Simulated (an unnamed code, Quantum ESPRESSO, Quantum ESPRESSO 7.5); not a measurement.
**1T-CaBr2, layer by layer**

Aim: screening, gap and ionisation potential of 1T-CaBr2 against the number of layers.

Program: Quantum ESPRESSO 7.5. Level of theory: plane-wave DFT, RPBE, GBRV ultrasoft pseudopotentials made under PBE (geometry by the unnamed code with PAW datasets; geometry under PBE and PBE-D3(BJ)). Results are calculated unless marked as measured.

## (1) The starting structure

The cell holds 3 atoms: 2 Br and 1 Ca. Cell: a = 4.270 Å, b = 4.270 Å, c = 20.024 Å, α = 90.0°, β = 90.0°, γ = 120.0°. It derives from CaBr2. Vacuum lies along c.

This sheet is a model structure: its symmetry is held, and its stability is not tested here.

## (2) Geometry from the unnamed code, 1 layer

A relaxation in the unnamed code fixes the structure of this slab for the runs on it.

File input.yaml:

```yaml
crystal:
  lattice:
    - [4.27, 0.0, 0.0]
    - [-2.135, 3.6979284742, 0.0]
    - [0.0, 0.0, 20.0239250432]
  atoms:
    - { symbol: Br, position: [0.6666666667, 0.3333333333, 0.4244922003] }
    - { symbol: Ca, position: [0.0, 0.0, 0.5] }
    - { symbol: Br, position: [0.3333333333, 0.6666666667, 0.5755077997] }
kpoints:
  mp_grid: { grid: [6, 6, 1] }
hamiltonian:
  xc: pbe
scf:
  occupations: { method: fermi_dirac, width: 0.05 }
  convergence: { dr2_threshold: 1.0e-08 }
efield:
  axis: 3
  dipole_correction: true
  ramp_position: 0.97
  ramp_width: 0.04
relax:
  f_tol: 0.01
  cell: { fix: [c, alpha, beta] }
output:
  write_potential: true
  write_density: true
  volumetric_format: npy
```

Started as:

```sh
dft run input.yaml --threads 4 --pin off --max-ram 8192MiB --backend cpu --events-out ev --progress --plain --runs-dir out
```

Numbers of over 12 decimals in the logs are rounded to 6 here.

What it wrote:

```text
Warning: relax.cell: scf.convergence.dr2_threshold = 1e-8 eV is looser than the 3e-10 eV advised for a relaxation that steers and ends on the stress (1e-10 eV for each atom of the cell: 3). What an SCF threshold leaves in a stress goes as its square root, and in the free energy as the threshold itself, and one threshold admits the most on a small cell: [figures from the program's tests cut] Set scf.convergence.dr2_threshold to 3e-10 eV or tighter. The threshold is an SCF's pass mark: one that does not reach it within its budget of iterations ends unconverged, or closes short of it on a stop that the run arms, and scf.convergence.dr2_threshold's page says what that costs each kind of run
Engine: dft, aarch64-unknown-linux-gnu
Pseudopotentials: kind: paw
Pseudopotential: Br, paw, valence charge 7, recommended cutoff 420 eV (normal), Br.paw
Pseudopotential: Ca, paw, valence charge 10, recommended cutoff 420 eV (normal), Ca.paw
Functional definition: PBE
  parameter kappa = 0.804
  parameter beta = 0.066725
  exchange = pbe_x(kappa = kappa, mu = beta*pi^2/3)
  correlation = pbe_c(beta = beta)
Crystal: 3 atoms, lattice volume = 316.181 Å³
Basis set: ecut = 420 eV, 6181 PW (Γ), exchange–correlation on 60×60×270 points (8 copies of the dense FFT grid, shifted against one another)
Bands: 16, of which v1, the nominal top of the filled ones, is band 12 counted from 1 (11 counted from 0)
Symmetry: 6 space group operations
k-points: 7 of 36 (time reversal used)
Non-local potential: Br, projectors of the file, l = 0: 2, l = 1: 2, l = 2: 2
Non-local potential: Ca, projectors of the file, l = 0: 3, l = 1: 2, l = 2: 2
PAW form: soft (Blöchl's): semilocal exchange-correlation on the pseudo side does not see the compensation charge
PAW one-centre angular grid: Br, 110 points (default); XC on 64 Gauss nodes
PAW one-centre angular grid: Ca, 110 points (default); XC on 64 Gauss nodes
Initial density: superposition of atomic densities (neutral atoms: chi_scale 0, normalization atom), corrected by the library's trained network
Initial wavefunctions: pseudopotential atomic-orbital guess
Functional: x = pbe(κ = 0.804, μ = 0.219515), c = pbe(β = 0.066725)
SCF iter   1: F=—  HF=-7389.409137 eV  |F-HF|=—  |Δ(HF+E_count)|=         —  Δρ=3.50e-4  dr2=1.76e-3  ethr=1.77e-3  p=-0.000 e·Å  D=-6.90e-5 V/Å  ΔV_dip=0.00 eV  dr2_dipole=3.47e-7  V_vac-E_F(+/−)=4.92/4.91 eV  ⟨swp⟩=14.9  Hψ=1107  notcnv=0
efield: sawtooth ramp at fractional position 0.9700 (set: `efield.ramp_position`, or a place that a band, a saddle search or an elastic batch's reference lends), width 0.0400; the density the first Hamiltonian is built on has a dipole p = -0.000 e·Å; the dipole correction subtracts the counter field D = -6.90e-5 V/Å, which shifts the + side's vacuum level by +0.00 eV against the − side's; the planar-averaged density in the ramp window peaks in size at 7.5e-6 e/Å³
preconditioner: auto → Resta (q_TF=auto, 1.775 Å⁻¹)  ε∞=1.7  [insulator: Δε(μ)=5.046 eV  Ē_g=10.026 eV  σ=0.050 eV  W_gap=1.00  n_scr=28 (ndim 8)  ℏωp=8.4 eV  f_vac=0.671  D(μ)=0.00/eV (n_scr^D=0)  ε∞_Penn≈1.7  vacuum switching on, ρ_ref=7.3e-3 e/Å³]
SCF iter   2: F=—  HF=-7389.412137 eV  |F-HF|=—  |Δ(HF+E_count)|=   3.00e-3  Δρ=4.57e-4  dr2=1.90e-3  ethr=7.32e-6  p=0.000 e·Å  D=1.40e-4 V/Å  ΔV_dip=-0.00 eV  dr2_dipole=2.83e-7  V_vac-E_F(+/−)=4.98/4.98 eV  ⟨swp⟩=2.4  Hψ=270  notcnv=0
SCF iter   3: F=—  HF=-7389.411723 eV  |F-HF|=—  |Δ(HF+E_count)|=   4.14e-4  Δρ=2.11e-4  dr2=3.58e-4  ethr=7.32e-6  p=0.000 e·Å  D=4.36e-5 V/Å  ΔV_dip=-0.00 eV  dr2_dipole=2.71e-8  V_vac-E_F(+/−)=4.98/4.98 eV  ⟨swp⟩=2.3  Hψ=142  notcnv=0
SCF iter   4: F=—  HF=-7389.411743 eV  |F-HF|=—  |Δ(HF+E_count)|=   1.95e-5  Δρ=6.78e-5  dr2=3.99e-5  ethr=1.49e-6  p=0.000 e·Å  D=2.47e-6 V/Å  ΔV_dip=-0.00 eV  dr2_dipole=5.51e-10  V_vac-E_F(+/−)=4.99/4.99 eV  ⟨swp⟩=2.7  Hψ=193  notcnv=0
SCF iter   5: F=—  HF=-7389.411752 eV  |F-HF|=—  |Δ(HF+E_count)|=   9.22e-6  Δρ=1.98e-5  dr2=5.61e-6  ethr=1.66e-7  p=-0.000 e·Å  D=-3.98e-5 V/Å  ΔV_dip=0.00 eV  dr2_dipole=2.16e-8  V_vac-E_F(+/−)=4.99/4.99 eV  ⟨swp⟩=2.0  Hψ=146  notcnv=0
SCF iter   6: F=—  HF=-7389.411614 eV  |F-HF|=—  |Δ(HF+E_count)|=   1.38e-4  Δρ=1.16e-5  dr2=1.57e-6  ethr=2.34e-8  p=0.000 e·Å  D=2.25e-5 V/Å  ΔV_dip=-0.00 eV  dr2_dipole=8.46e-9  V_vac-E_F(+/−)=4.99/4.99 eV  ⟨swp⟩=2.4  Hψ=147  notcnv=0
SCF iter   7: F=—  HF=-7389.411613 eV  |F-HF|=—  |Δ(HF+E_count)|=   4.06e-7  Δρ=5.21e-6  dr2=3.22e-7  ethr=6.56e-9  p=-0.000 e·Å  D=-1.16e-5 V/Å  ΔV_dip=0.00 eV  dr2_dipole=1.93e-9  V_vac-E_F(+/−)=4.99/4.99 eV  ⟨swp⟩=2.6  Hψ=155  notcnv=0
SCF iter   8: F=—  HF=-7389.411613 eV  |F-HF|=—  |Δ(HF+E_count)|=   9.42e-8  Δρ=1.03e-6  dr2=1.25e-8  ethr=1.34e-9  p=0.000 e·Å  D=4.87e-7 V/Å  ΔV_dip=-0.00 eV  dr2_dipole=5.74e-12  V_vac-E_F(+/−)=4.99/4.99 eV  ⟨swp⟩=2.0  Hψ=154  notcnv=0
SCF iter   9: F=-7389.411613 eV  HF=-7389.411613 eV  |F-HF|=1.27e-10  |Δ(HF+E_count)|=   3.46e-9  Δρ=2.01e-7  dr2=3.26e-10  ethr=4.17e-11  p=0.000 e·Å  D=6.87e-8 V/Å  ΔV_dip=-0.00 eV  dr2_dipole=2.55e-13  V_vac-E_F(+/−)=4.99/4.99 eV  ⟨swp⟩=9.3  Hψ=749  notcnv=0
SCF 1 converged in 9 iterations: F = -7389.411613 eV  dr2 = 3.26e-10
  greatest PAW one-centre occupation: 0.995 electrons in one spin orbital (limit 2), on the Ca atom at site 1 (counted from 0), in its partial waves of l = 0
relax step   1: F+E_penalty+E_count = -7389.41161306 eV  Δ(F+E_penalty+E_count) = +0.000e0 eV  max|allowed force component| = 2.252e-1 eV/Å  Δτ_max = 0.0000 Å  P = +0.317 GPa  Ω = 316.181 Å³  fix = [c, alpha, beta]  reactions: c +0.345 GPa  (9 SCF iters, accepted)
Crystal: 3 atoms, lattice volume = 315.931 Å³
Basis set: ecut = 420 eV, 6169 PW (Γ), exchange–correlation on 60×60×270 points (8 copies of the dense FFT grid, shifted against one another)
Initial density: handed on by an earlier stage of this run
Initial wavefunctions: those handed on with the density
iter 1 solved again at ethr=9.86e-5 eV; its pass at ethr=3.10e-3 eV (dr2=2.37e-2 eV) is discarded
SCF iter   1: F=—  HF=-7389.426678 eV  |F-HF|=—  |Δ(HF+E_count)|=         —  Δρ=1.40e-3  dr2=2.33e-2  ethr=9.86e-5  p=0.000 e·Å  D=1.43e-7 V/Å  ΔV_dip=-0.00 eV  dr2_dipole=2.67e-13  V_vac-E_F(+/−)=5.01/5.01 eV  ⟨swp⟩=1.9  Hψ=849  notcnv=0
[...]
preconditioner: auto → Resta (q_TF=auto, 1.774 Å⁻¹)  ε∞=1.7  [insulator: Δε(μ)=4.991 eV  Ē_g=9.900 eV  σ=0.050 eV  W_gap=1.00  n_scr=28 (ndim 8)  ℏωp=8.3 eV  f_vac=0.665  D(μ)=0.00/eV (n_scr^D=0)  ε∞_Penn≈1.7  vacuum switching on, ρ_ref=7.1e-3 e/Å³]
SCF iter   2: F=—  HF=-7389.424447 eV  |F-HF|=—  |Δ(HF+E_count)|=   7.74e-4  Δρ=2.16e-4  dr2=1.52e-4  ethr=1.22e-5  p=0.000 e·Å  D=2.78e-7 V/Å  ΔV_dip=-0.00 eV  dr2_dipole=2.33e-13  V_vac-E_F(+/−)=5.07/5.07 eV  ⟨swp⟩=2.0  Hψ=162  notcnv=0
SCF iter   3: F=—  HF=-7389.424422 eV  |F-HF|=—  |Δ(HF+E_count)|=   2.60e-5  Δρ=9.57e-5  dr2=3.41e-5  ethr=6.32e-7  p=0.000 e·Å  D=1.15e-7 V/Å  ΔV_dip=-0.00 eV  dr2_dipole=7.58e-14  V_vac-E_F(+/−)=5.07/5.07 eV  ⟨swp⟩=2.0  Hψ=170  notcnv=0
SCF iter   4: F=—  HF=-7389.424441 eV  |F-HF|=—  |Δ(HF+E_count)|=   1.98e-5  Δρ=1.24e-5  dr2=5.13e-7  ethr=1.42e-7  p=0.000 e·Å  D=3.27e-7 V/Å  ΔV_dip=-0.00 eV  dr2_dipole=1.70e-13  V_vac-E_F(+/−)=5.07/5.07 eV  ⟨swp⟩=2.4  Hψ=177  notcnv=0
SCF iter   5: F=—  HF=-7389.424315 eV  |F-HF|=—  |Δ(HF+E_count)|=   1.26e-4  Δρ=2.30e-6  dr2=1.81e-8  ethr=2.14e-9  p=0.000 e·Å  D=6.11e-8 V/Å  ΔV_dip=-0.00 eV  dr2_dipole=2.79e-13  V_vac-E_F(+/−)=5.07/5.07 eV  ⟨swp⟩=2.3  Hψ=177  notcnv=0
SCF iter   6: F=-7389.424315 eV  HF=-7389.424315 eV  |F-HF|=5.15e-10  |Δ(HF+E_count)|=   1.18e-8  Δρ=5.07e-7  dr2=7.14e-10  ethr=4.17e-11  p=0.000 e·Å  D=3.27e-7 V/Å  ΔV_dip=-0.00 eV  dr2_dipole=3.21e-13  V_vac-E_F(+/−)=5.07/5.07 eV  ⟨swp⟩=9.0  Hψ=714  notcnv=0
SCF 3 converged in 6 iterations: F = -7389.424315 eV  dr2 = 7.14e-10
relax step   3: F+E_penalty+E_count = -7389.42431530 eV  Δ(F+E_penalty+E_count) = -4.174e-3 eV  max|allowed force component| = 2.229e-3 eV/Å  Δτ_max = 0.0348 Å  P = +0.021 GPa  Ω = 317.206 Å³  energy of the carried Pulay correction = -1.734e-5 eV  fix = [c, alpha, beta]  reactions: c -0.003 GPa  (6 SCF iters, accepted)
Initial wavefunctions: pseudopotential atomic-orbital guess (no wavefunctions were taken with the density)
iter 1 solved again at ethr=1.49e-5 eV; its pass at ethr=3.10e-3 eV (dr2=3.58e-3 eV) is discarded
SCF iter   1: F=—  HF=-7389.424429 eV  |F-HF|=—  |Δ(HF+E_count)|=         —  Δρ=3.96e-6  dr2=1.81e-8  ethr=1.49e-5  p=0.000 e·Å  D=3.27e-7 V/Å  ΔV_dip=-0.00 eV  dr2_dipole=6.77e-13  V_vac-E_F(+/−)=5.07/5.07 eV  ⟨swp⟩=3.1  Hψ=1325  notcnv=0
efield: sawtooth ramp at fractional position 0.9700 (set: `efield.ramp_position`, or a place that a band, a saddle search or an elastic batch's reference lends), width 0.0400; the density the first Hamiltonian is built on has a dipole p = 0.000 e·Å; the dipole correction subtracts the counter field D = 3.27e-7 V/Å, which shifts the + side's vacuum level by -0.00 eV against the − side's; the planar-averaged density in the ramp window peaks in size at 7.1e-8 e/Å³
eigensolver tolerance schedule: the retry pair's looser diagonalisation over-reported the residual by 197612.78 of it (diagonalisation noise at an unbounded share of the residual, at the tolerance the schedule requests for it); recorded, not acted on — ethr = c·dr2/N_el stays at c = 1.0e-1
preconditioner: auto → Resta (q_TF=auto, 1.774 Å⁻¹)  ε∞=1.7  [insulator: Δε(μ)=5.023 eV  Ē_g=9.933 eV  σ=0.050 eV  W_gap=1.00  n_scr=28 (ndim 8)  ℏωp=8.3 eV  f_vac=0.665  D(μ)=0.00/eV (n_scr^D=0)  ε∞_Penn≈1.7  vacuum switching on, ρ_ref=7.2e-3 e/Å³]
SCF iter   2: F=—  HF=-7389.424332 eV  |F-HF|=—  |Δ(HF+E_count)|=   9.72e-5  Δρ=2.13e-6  dr2=6.41e-9  ethr=4.17e-11  p=0.000 e·Å  D=3.14e-8 V/Å  ΔV_dip=-0.00 eV  dr2_dipole=2.20e-14  V_vac-E_F(+/−)=5.07/5.07 eV  ⟨swp⟩=10.4  Hψ=1084  notcnv=0
SCF iter   3: F=-7389.424333 eV  HF=-7389.424332 eV  |F-HF|=7.39e-7  |Δ(HF+E_count)|=   2.99e-7  Δρ=1.42e-6  dr2=2.41e-9  ethr=2.67e-11  p=0.000 e·Å  D=7.98e-8 V/Å  ΔV_dip=-0.00 eV  dr2_dipole=2.63e-15  V_vac-E_F(+/−)=5.07/5.07 eV  ⟨swp⟩=6.1  Hψ=628  notcnv=0
SCF 4 converged in 3 iterations: F = -7389.424333 eV  dr2 = 2.41e-9
relax step   4: F+E_penalty+E_count = -7389.42433323 eV  Δ(F+E_penalty+E_count) = -1.793e-5 eV  max|allowed force component| = 2.222e-3 eV/Å  Δτ_max = 0.0000 Å  P = +0.021 GPa  Ω = 317.206 Å³  fix = [c, alpha, beta]  reactions: c -0.004 GPa  stress off target by 3.28e-2 GPa on what of the cell is left free  SCF on the basis re-selected at this cell (its energy is not comparable with the rows above)  (3 SCF iters)
basis re-selected at this cell: Δ(F+E_penalty+E_count) = -1.793e-5 eV, ΔP = -0.000 GPa vs the last step (what re-selecting the basis moved, of the pressure what is left beyond the Pulay correction that the steps carried, after the strain that the cell walked since its last selection, with what the two solves' SCF thresholds leave and, on support functions, any second-order correction that the steps lacked; it is no m [...]
WARN: The input density's exchange-correlation potential varies sharply where the density is thin. Do not read a vacuum level from v_tot or v_xc, or from such a field of the output density. On a cell that repeats whose density bears no net charge and no dipole along the vacuum's axis use v_es (v_loc + v_h of the components); under efield.dipole_correction with no amplitude use v_es + v_field, which holds any external [...]
SCF converged after 3 iterations
Free energy (F): -7389.424333 eV
Harris-Foulkes:  -7389.424332 eV  (|F-HF|=7.39e-7)
Internal energy: -7389.424333 eV  (E = F + TS)
E sigma→0 (E₀):  -7389.424333 eV
Fermi energy:    -2.153278 eV
Dipole field:    D = 0.000000 V/Å  (p = 0.000000 e·Å, saw-weighted, corrected)
Work function:   Φ+ = 5.0735 eV   Φ− = 5.0735 eV
Levels:          The Fermi level and band energies are counted from a zero that moves with the ramp; work functions are not
--- Per-component energies (eV) ---
  E_band       = -368.519643
  E_kinetic    = 544.732744
  E_local      = -7795.163611  (includes V_loc(G=0)·N_el)
  E_nonlocal   = 204.005018
  E_hartree    = 3572.413998
  E_xc         = -667.063486
  E_vxc        = -379.290012  (∫ρ·V_xc dr)
  E_paw        = -5351.530229  (= ΣΔE_a)
  E_vpaw       = -87.633156  (= ΣTr[D̂ρ^β])
  E_aug_tail   = -0.000006  (compensation charges beyond the density's cutoff)
  E_efield     = 0.000000  (sawtooth field / dipole correction)
  E_vefield    = -0.000001  (∫n·V_field dr)
  E_ewald      = 2103.181239
  E_smearing   = -0.000000  (= −TS)
  E_closure    = 0.000000  (closes the sum)
  Σ components = -7389.424333   (vs F -7389.424333, Δ=0.00e0)
--- Forces (eV/Å), atoms counted from 1 ---
  atom   1  Br     0.00000000     0.00000000     0.00222219
  atom   2  Ca    -0.00000000    -0.00000000    -0.00000168
  atom   3  Br     0.00000000    -0.00000000    -0.00222016
  max |Σ_I F_I| component: 3.48e-7 eV/Å
--- Stress (GPa, compression-positive) ---
        0.032777       0.000000       0.000000
        0.000000       0.032777       0.000000
        0.000000       0.000000      -0.003548
  P = ⅓ Tr σ = 0.0207 GPa (0.207 kbar)
--- Band table (eV; the first three rows and the last of 7) ---
  k-point 0: bands = [... 8 lower, -5.3896, -4.8114, -4.6923, -4.6923, 0.5875, 1.0349, 1.0349, 1.4804]
  k-point 1: bands = [... 8 lower, -5.3841, -5.1305, -4.8228, -4.6974, 0.7689, 1.2956, 1.3324, 1.5264]
  k-point 2: bands = [... 8 lower, -5.4355, -5.3577, -5.0776, -4.8342, 0.4694, 1.7149, 1.7959, 2.0269]
  k-point 6: bands = [... 8 lower, -6.0358, -5.4088, -5.1582, -5.1582, 1.3087, 1.4867, 1.4867, 2.5001]
--- Relaxed structure (3 steps of the walk, 3 accepted, 1 SCFs on fresh bases) ---
  F+E_penalty+E_count = -7389.42433323 eV   max|allowed force component| = 2.222e-3 eV/Å   (the final SCF, on the basis selected at the relaxed cell)
  cell:  # Å, volume = 317.2055 Å³
    - [4.276913, 0.0, 0]
    - [-2.138457, 3.703916, 0]
    - [0, 0, 20.0239250432]
  atoms:
    - { symbol: Br, position: [0.666667, 0.333333, 0.421853] }
    - { symbol: Ca, position: [0, 0, 0.500000] }
    - { symbol: Br, position: [0.333333, 0.666667, 0.578147] }
```

Run time: 6.4 s. Hardware: 4 threads of Arm Neoverse N1, shared host; peak memory 0.51 GiB; 23 s of CPU time.

Relaxation path:

```
step  energy less that of the first step (eV)  largest force component (eV/Å)  pressure (GPa)  volume (Å³)
   1                                   0.0000                          0.2252            0.32       316.18
   2                                  -0.0085                          0.1217           -0.11       315.93
   3                                  -0.0127                          0.0022            0.02       317.21
  4*                                  -0.0127                          0.0022            0.02       317.21
```

Relaxation steps marked * repeat the geometry before them on a plane-wave basis chosen anew for their cell, so energy and pressure can jump there.

```csv
cell as run,before,after,change
a (Å),4.270,4.277,+0.2 %
b (Å),4.270,4.277,+0.2 %
```

The atoms that moved most (Å, along periodic axes as changes of fractional coordinates times the final cell, across vacuum about the mean position):

| atom | dx | dy | dz | length |
| --- | --- | --- | --- | --- |
| Br1 | 0.000 | 0.000 | -0.053 | 0.053 |
| Br3 | 0.000 | 0.000 | 0.053 | 0.053 |

The relaxed structure:

```cif
data_structure
_symmetry_space_group_name_H-M 'P 1'
_symmetry_Int_Tables_number 1
_cell_length_a 4.2769
_cell_length_b 4.2769
_cell_length_c 20.0239
_cell_angle_alpha 90.000
_cell_angle_beta 90.000
_cell_angle_gamma 120.000
_cell_volume 317.21
loop_
_atom_site_label
_atom_site_type_symbol
_atom_site_fract_x
_atom_site_fract_y
_atom_site_fract_z
_atom_site_occupancy
Br1 Br 0.66667 0.33333 0.42185 1
Ca2 Ca 0.00000 0.00000 0.50000 1
Br3 Br 0.33333 0.66667 0.57815 1
```

Numbers from this step:

```
free energy                                                      : -7389.4243 eV
Fermi energy                                                     : -2.153 eV
gap by band count                                                : 5.023 eV
symmetry operations                                              : 6
dipole along the normal                                          : 2.36e-7 e·Å
vacuum level at the upper face over a Fermi level inside the gap : 5.073 eV
vacuum level at the lower face over a Fermi level inside the gap : 5.073 eV
```

[end of part 1 of 7]

[Logs are printed without paths, hosts, clocks, repeated set-up lines and the standing remarks that a program may print on its own settings, such as how far it seeks lower states.]

[Hosts, paths, dates, database ids (printed as entryN), source tags and the programs' standing remarks are cut or masked in the printed files.]

[Maps of the electrostatic potential energy from the unnamed code leave out the sawtooth potential of an applied field or a dipole correction, so their vacuum need not be flat; planar profiles and work functions include it.]
